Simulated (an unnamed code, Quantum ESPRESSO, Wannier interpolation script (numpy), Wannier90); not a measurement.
# Turning the moments of 1T MoClI monolayer

Aim: see how the Hall vector of 1T MoClI monolayer follows the direction of the moments.

Calculated with the unnamed code; PBE with U = 1 eV on Mo, plane waves, spinors with spin–orbit coupling; Wannier interpolation.

**1. The structure**

The cell holds 3 atoms: 1 Mo, 1 Cl and 1 I. Cell: a = 3.766 Å, b = 3.766 Å, c = 16.130 Å, α = 90.0°, β = 90.0°, γ = 120.0°. own sheet built from covalent radii, 13 A of vacuum; start for a relaxation. Vacuum lies along c.

Structure file:

```cif
data_structure
_symmetry_space_group_name_H-M 'P 1'
_symmetry_Int_Tables_number 1
_cell_length_a 3.7661
_cell_length_b 3.7661
_cell_length_c 16.1300
_cell_angle_alpha 90.000
_cell_angle_beta 90.000
_cell_angle_gamma 120.000
_cell_volume 198.13
loop_
_atom_site_label
_atom_site_type_symbol
_atom_site_fract_x
_atom_site_fract_y
_atom_site_fract_z
_atom_site_occupancy
Mo1 Mo 0.00000 0.00000 0.51289 1
Cl2 Cl 0.33333 0.66667 0.59048 1
I3 I 0.66667 0.33333 0.39663 1
```

 

**2. Coarse relaxation**

The built sheet is only a guess, so atoms and in-plane cell are relaxed first, cheaply: no spin–orbit coupling and a coarse mesh. The height of the cell is held.

input.yaml

```yaml
crystal:
  lattice:
    - [3.76614, 0.0, 0.0]
    - [-1.88307, 3.261573, 0.0]
    - [0.0, 0.0, 16.13]
  atoms:
    - { symbol: Mo, position: [0.0, 0.0, 0.5128934], spin: 2.0 }
    - { symbol: Cl, position: [0.33333333, 0.66666667, 0.59047898] }
    - { symbol: I, position: [0.66666667, 0.33333333, 0.39662762] }
magnetization:
  spin_polarized: true
kpoints:
  mp_grid: { grid: [5, 5, 1] }
scf:
  occupations: { method: fermi_dirac, width: 0.05 }
  max_iter: 100
hamiltonian:
  xc: pbe
  hubbard: { sites: [{ species: Mo, l: d, u_eff: 1.0 }] }
relax:
  adjacent_minimum: "off"
  f_tol: 0.05
  max_steps: 40
  cell: { fix: [c, alpha, beta] }
```

Run with:

```bash
dft run input.yaml --threads 4 --pin off --max-ram 10240MiB --backend cpu --events-out ev --progress --plain --runs-dir out
```

Numbers of over 12 decimals in the logs are rounded to 6 here.

The log of the run:

```text
Mo: projections on atomic orbitals take those of the free atom [Ar 3d10] 4s2 4p6 4d5 5s1, of charge +0.00 (hamiltonian.pseudopotentials.projection_atoms); the dataset's partial waves leave at most 6.0e-6 of an orbital's norm unspanned inside its sphere
[...]
cell:  # Å, volume = 200.6363 Å³
    - [3.789852, 1.755066537953483e-18, 0]
    - [-1.894926, 3.282108, 0]
    - [0, 0, 16.13]
  atoms:
    - { symbol: Mo, position: [-1.6834883738915856e-18, 0, 0.507583] }
    - { symbol: Cl, position: [0.333333, 0.666667, 0.591404] }
    - { symbol: I, position: [0.666667, 0.333333, 0.401013] }
[key lines of the parts left out:]
SCF converged after 8 iterations
Magnetization: 2.0000 μB (20.0000 up, 18.0000 down)
Free energy (F): -13547.598917 eV
Fermi energy:    1.675923 eV
P = ⅓ Tr σ = 0.0044 GPa (0.044 kbar)
```

Wall time 8.9 s (4 threads of Arm Neoverse V2, shared host); peak memory 0.54 GiB; 31 s of CPU time.

The steps of the relaxation:

| step | energy less that of the first step (eV) | largest force component (eV/Å) | pressure (GPa) | volume (Å³) |
| --- | --- | --- | --- | --- |
| 1 | 0.0000 | 0.8027 | -0.24 | 198.13 |
| 2 | -0.0448 | 0.2457 | 0.49 | 197.52 |
| 3 | -0.0377 | 0.3660 | -0.51 | 201.06 |
| 4 | -0.0533 | 0.0321 | 0.00 | 200.64 |
| 5* | -0.0534 | 0.0321 | 0.00 | 200.64 |

Relaxation steps marked * repeat the geometry before them on a plane-wave basis chosen anew for their cell, so energy and pressure can jump there. Relaxation step 3 was tried and not accepted.

The run keeps the 6 symmetry operations that it works with, so distortions that break them were not tested.

| cell as run | before | after | change |
| --- | --- | --- | --- |
| a (Å) | 3.766 | 3.790 | +0.6 % |
| b (Å) | 3.766 | 3.790 | +0.6 % |

The atoms that moved most (Å, along periodic axes as changes of fractional coordinates times the final cell, across vacuum about the mean position):

| atom | dx | dy | dz | length |
| --- | --- | --- | --- | --- |
| Mo1 | 0.000 | 0.000 | -0.086 | 0.086 |
| I3 | 0.000 | 0.000 | 0.071 | 0.071 |
| Cl2 | 0.000 | 0.000 | 0.015 | 0.015 |

Final coordinates:

```xyz
3
Lattice="3.7899 0.0000 0.0000 -1.8949 3.2821 0.0000 0.0000 0.0000 16.1300" Properties=species:S:1:pos:R:3
Mo    0.0000    0.0000    8.1873
Cl    0.0000    2.1881    9.5393
I     1.8949    1.0940    6.4683
```

**3. Relaxation**

A finer mesh and a tighter force limit carry the relaxation on; a new start also renews the basis for the changed cell.

input.yaml, the sections that differ from step 2:

```yaml
crystal:
  lattice:
    - [3.7898524006, 0.0, 0.0]
    - [-1.8949262003, 3.2821084555, 0.0]
    - [0.0, 0.0, 16.13]
  atoms:
    - { symbol: Mo, position: [0.0, 0.0, 0.5075826819], spin: 2.0 }
    - { symbol: Cl, position: [0.3333333333, 0.6666666667, 0.591404127] }
    - { symbol: I, position: [0.6666666667, 0.3333333333, 0.4010131911] }
kpoints:
  mp_grid: { grid: [7, 7, 1] }
relax:
  adjacent_minimum: "off"
  f_tol: 0.01
  max_steps: 60
  cell: { fix: [c, alpha, beta] }
# magnetization, scf, hamiltonian: as in step 2
```

The log of the run:

```text
[...]
Crystal: 3 atoms, lattice volume = 200.636 Å³
Basis set: ecut = 420 eV, 3941 PW (Γ), exchange–correlation on 54×54×216 points (8 copies of the dense FFT grid, shifted against one another)
Bands: 24, of which v1, the nominal top of the filled ones, is band 19 counted from 1 (18 counted from 0)
Symmetry: 6 space group operations
[...]
Occupation matrices written to <dir>
--- Relaxed structure (5 steps of the walk, 4 accepted, 1 SCFs on fresh bases) ---
[...]
cell:  # Å, volume = 203.4916 Å³
    - [3.816724, 0, 0]
    - [-1.908362, 3.305380, 0]
    - [0, 0, 16.13]
  atoms:
    - { symbol: Mo, position: [-3.713836698389537e-19, 0, 0.506902] }
    - { symbol: Cl, position: [0.333333, 0.666667, 0.590646] }
    - { symbol: I, position: [0.666667, 0.333333, 0.402452] }
[key lines of the parts left out:]
SCF converged after 9 iterations
Magnetization: 2.0000 μB (20.0000 up, 18.0000 down)
Free energy (F): -13547.612947 eV
Fermi energy:    1.584360 eV
P = ⅓ Tr σ = -0.0031 GPa (-0.031 kbar)
```

Wall time 14 s (4 threads); peak memory 0.55 GiB; 53 s of CPU time.

Relaxation path:

| step | energy less that of the first step (eV) | largest force component (eV/Å) | pressure (GPa) | volume (Å³) |
| --- | --- | --- | --- | --- |
| 1 | 0.0000 | 0.1103 | 0.05 | 200.64 |
| 2 | -0.0018 | 0.0482 | 0.14 | 202.28 |
| 3 | 0.0006 | 0.1644 | -0.20 | 203.98 |
| 4 | -0.0023 | 0.0130 | 0.01 | 203.24 |
| 5 | -0.0023 | 0.0048 | 0.00 | 203.49 |
| 6* | -0.0024 | 0.0048 | 0.00 | 203.49 |

Relaxation steps marked * repeat the geometry before them on a plane-wave basis chosen anew for their cell, so energy and pressure can jump there. Relaxation step 3 was tried and not accepted.

The run keeps the 6 symmetry operations that it works with, so distortions that break them were not tested.

| cell as run | before | after | change |
| --- | --- | --- | --- |
| a (Å) | 3.790 | 3.817 | +0.7 % |
| b (Å) | 3.790 | 3.817 | +0.7 % |

The atoms that moved most (Å, along periodic axes as changes of fractional coordinates times the final cell, across vacuum about the mean position):

| atom | dx | dy | dz | length |
| --- | --- | --- | --- | --- |
| I3 | 0.000 | 0.000 | 0.023 | 0.023 |
| Cl2 | 0.000 | 0.000 | -0.012 | 0.012 |
| Mo1 | 0.000 | 0.000 | -0.011 | 0.011 |

Final coordinates:

```cif
data_structure
_symmetry_space_group_name_H-M 'P 1'
_symmetry_Int_Tables_number 1
_cell_length_a 3.8167
_cell_length_b 3.8167
_cell_length_c 16.1300
_cell_angle_alpha 90.000
_cell_angle_beta 90.000
_cell_angle_gamma 120.000
_cell_volume 203.49
loop_
_atom_site_label
_atom_site_type_symbol
_atom_site_fract_x
_atom_site_fract_y
_atom_site_fract_z
_atom_site_occupancy
Mo1 Mo 0.00000 0.00000 0.50690 1
Cl2 Cl 0.33333 0.66667 0.59065 1
I3 I 0.66667 0.33333 0.40245 1
```

The relaxations use PAW potentials, the runs below norm-conserving ones.

**4. SCF on spinors, the unnamed code**

Without spin–orbit coupling the anomalous Hall conductivity of a collinear magnet vanishes, so the run uses two-component states. It also sets the energy scale for the windows of the Wannier step. With the coupling on, the direction of the moments lowers the symmetry and decides which components may be finite. A path through the zone is solved too, as a test for the model.

Starting order: parallel moments, majority spin along (0.00, 0.00, 1.00).

input.yaml

```yaml
crystal:
  lattice:
    - [3.8167240952, 0.0, 0.0]
    - [-1.9083620476, 3.3053800257, 0.0]
    - [0.0, 0.0, 16.13]
  atoms:
    - { symbol: Mo, position: [0.0, 0.0, 0.5069020205], spin: 2.0, spin_axis: [0.0, 0.0, 1.0] }
    - { symbol: Cl, position: [0.3333333333, 0.6666666667, 0.59064569] }
    - { symbol: I, position: [0.6666666667, 0.3333333333, 0.4024522895] }
kpoints:
  mp_grid: { grid: [6, 6, 1] }
  band_path:
    path:
      - [0.0, 0.0, 0.0]
      - [0.5, 0.0, 0.0]
      - [0.3333333333, 0.3333333333, 0.0]
      - [0.0, 0.0, 0.0]
    npoints: 15
scf:
  occupations: { method: fermi_dirac, width: 0.05 }
  n_extra_bands: 10
  max_iter: 120
hamiltonian:
  xc: pbe
  pseudopotentials: { kind: nc_fr }
  hubbard: { sites: [{ species: Mo, l: d, u_eff: 1.0 }] }
magnetization:
  noncollinear: true
  spin_orbit: true
basis:
  ecutwfc: 870.0
output:
  write_bands: true
  eigenvalues: true
checkpoint:
  write: ck
```

The log of the run:

```text
Warning: basis.ecutwfc = 870 eV is below the records' recommended 1088.45545 eV, and the density's cutoff is lower with it unless basis.ecutrho_ratio is high enough to keep the records' density cutoff: compare with a run at a higher cutoff
[...]
Crystal: 3 atoms, lattice volume = 203.492 Å³
Basis set: ecut = 870 eV, 11819 PW (Γ)
[...]
k-point 0: bands = [... 24 lower, -0.8467, -0.8054, -0.4745, 0.7933, 0.8820, 1.4912, 2.3123, 2.5393, ... 6 higher]
  k-point 1: bands = [... 24 lower, -0.8644, -0.3745, -0.0843, 0.7908, 1.3288, 1.7746, 1.8850, 2.3497, ... 6 higher]
  k-point 2: bands = [... 24 lower, -1.1286, -0.0673, 0.1298, 0.5143, 1.9573, 2.1905, 2.2657, 2.4414, ... 6 higher]
  k-point 9: bands = [... 24 lower, -0.5383, -0.2161, 0.2627, 1.7553, 1.7647, 1.8466, 1.9779, 2.5822, ... 6 higher]
Occupation matrices written to <dir>
[key lines of the parts left out:]
SCF converged after 18 iterations
Magnetization: |M| = 1.9978 μB,  M = (+0.0000, +0.0000, +1.9978) μB
Free energy (F): -2709.923626 eV
Fermi energy:    1.230766 eV
```

Elapsed: 63 s, on 4 threads; peak memory 2.5 GiB.

Read from the output:

- Fermi energy: 1.231 eV
- magnetization: 1.998 μB

The run ends ferromagnetic, in the typed pattern.

The cutoff lies under the one recommended for these potentials, to save time; total energies need not be converged at it.

**5. Topological invariants**

The run restarts from the converged density, follows the filled states over planes of the zone, and reads parities where the symmetry of the state allows it.

input.yaml, the sections that differ from step 4:

```yaml
kpoints:
  mp_grid: { grid: [6, 6, 1] }
checkpoint:
  read: ck
output:
  topological_invariants: true
# crystal, scf, hamiltonian, magnetization, basis: as in step 4
```

The log of the run:

```text
[...]
Crystal: 3 atoms, lattice volume = 203.492 Å³
Basis set: ecut = 870 eV, 11819 PW (Γ)
Bands: 38, of which v1, the nominal top of the filled ones, is band 28 counted from 1 (27 counted from 0)
Symmetry: 3 space group operations + 3 with time reversal
[...]
k-points: 10 of 36 (time reversal used)
[...]
the run has no time-reversal symmetry; each plane has a Chern number C
  bands 28 and 29 are separated throughout the plane, as estimated from the states at the SCF's k-points
  smallest direct gap kept (no minimum is searched for): 0.0094 eV, known to 2.6e-4 eV, at k = (-0.3333, -0.3333, 0.0000) in reciprocal vectors
  plane       C
  k3 = 0      1
[key lines of the parts left out:]
Converged-ψ floor refinement (derivative, response, wavefunction or occupation consumer): ⟨swp⟩=9.3  Hψ=1830  notcnv=0
SCF converged after 3 iterations
Magnetization: |M| = 1.9978 μB,  M = (+0.0000, -0.0000, +1.9978) μB
Free energy (F): -2709.923626 eV
Fermi energy:    1.230747 eV
```

The job ended after 66 s (4 threads; peak memory 4.1 GiB).

Planes of the zone:

| normal | place | result |
| --- | --- | --- |
| b3 | centre | Chern number 1 |

A finite Chern number means a quantised Hall conductance where the Fermi energy lies in the gap. But these bands overlap the next ones in energy by 0.87 eV, so the system conducts: the index belongs to the lowest 28 bands, and no quantised response follows.

**6. The Wannier set**

The dense sums are done on a tight-binding model made from this coarse mesh. The frozen window covers the Fermi energy, where the model has to be best; the outer window reaches high to give the trial orbitals states to project on.

Trial orbitals: Mo 5s, Mo 4d, Cl 3s, Cl 3p, I 5s and I 5p (28 spinor functions). The windows are counted from the Fermi energy of the run before: outer to 10.0 eV above it, frozen to 1.9 eV.

input.yaml, the sections that differ from step 5:

```yaml
checkpoint:
  read: ck
  post_process_only: true
output:
  wannier:
    kmesh: [4, 4, 1]
    projections:
      - { species: Mo, l: s, shell: 5 }
      - { species: Mo, l: d, shell: 4 }
      - { species: Cl, l: s, shell: 3 }
      - { species: Cl, l: p, shell: 3 }
      - { species: I, l: s, shell: 5 }
      - { species: I, l: p, shell: 5 }
    seedname: w
    disentanglement:
      window: [-16.18, 11.23]
      frozen_window: [-16.18, 3.17]
      conv_tol: 1.0e-07
      mix: 0.5
    minimise: true
    conv_tol: 1.0e-05
    max_iter: 1500
    write_tb: true
    ahc: { kmesh: [16, 16, 1], sigma_tolerance_s_per_cm: 25.0 }
# crystal, kpoints, scf, hamiltonian, magnetization, basis: as in step 5
```

The log of the run:

```text
[...]
davidson cushion auto → off  (block headroom 10 ≥ Hubbard manifold empty extent 5; pin scf.eigensolver.cushion to override)
Crystal: 3 atoms, lattice volume = 203.492 Å³
Basis set: ecut = 870 eV, 11819 PW (Γ)
Bands: 38, of which v1, the nominal top of the filled ones, is band 28 counted from 1 (27 counted from 0)
Symmetry: 3 space group operations + 3 with time reversal
[...]
WARN: <dir> 172 periodic images of 172 elements of H(R) lie 4.88e-4 to 1.95e-3 Å beyond their element's nearest image, near the 9.77e-4 Å window within which an element is shared among its images; whether they share it moves the interpolated H(k) by 4.6e-2 eV (Frobenius norm, root mean square over the Brillouin zone); at the model's own mesh points H(k) does not change
[key lines of the parts left out:]
Magnetization: |M| = 1.9978 μB,  M = (+0.0000, -0.0000, +1.9978) μB
Free energy (F): -2709.923626 eV
Fermi energy:    1.230766 eV
```

Run time: 87 s. Hardware: 4 threads; peak memory 2.4 GiB; 5.7 min of CPU time.

Numbers from this step:

| Quantity | Value |
| --- | --- |
| gauge-invariant spread | 35.06 Å² |
| total spread | 40.93 Å² |
| line searches of the spread | 56 |
| subspace iterations | 148 |
| mean miss of frozen states between mesh points | 0.008543 eV |

The run warns that some states missed the solver's threshold; the test on the path below shows whether that reached the model.

(Part 1 of 2 ends here.)

[Logs and program files are shortened in this print: banners, set-up blocks, solver, clock and traceback lines can be left out without a mark of their own.]

[Logs are printed without paths, hosts, clocks, repeated set-up lines and the standing remarks that a program may print on its own settings, such as how far it seeks lower states.]

[Hosts, paths, dates, database ids (printed as entryN), source tags and the programs' standing remarks are cut or masked in the printed files.]

[Where a cell is said to come from a database of computed structures, the database is the Materials Project.]

[Lattice constants of own cells that a recipe calls measured were typed without a cited source.]

[This study's Quantum ESPRESSO runs used version 7.5.]
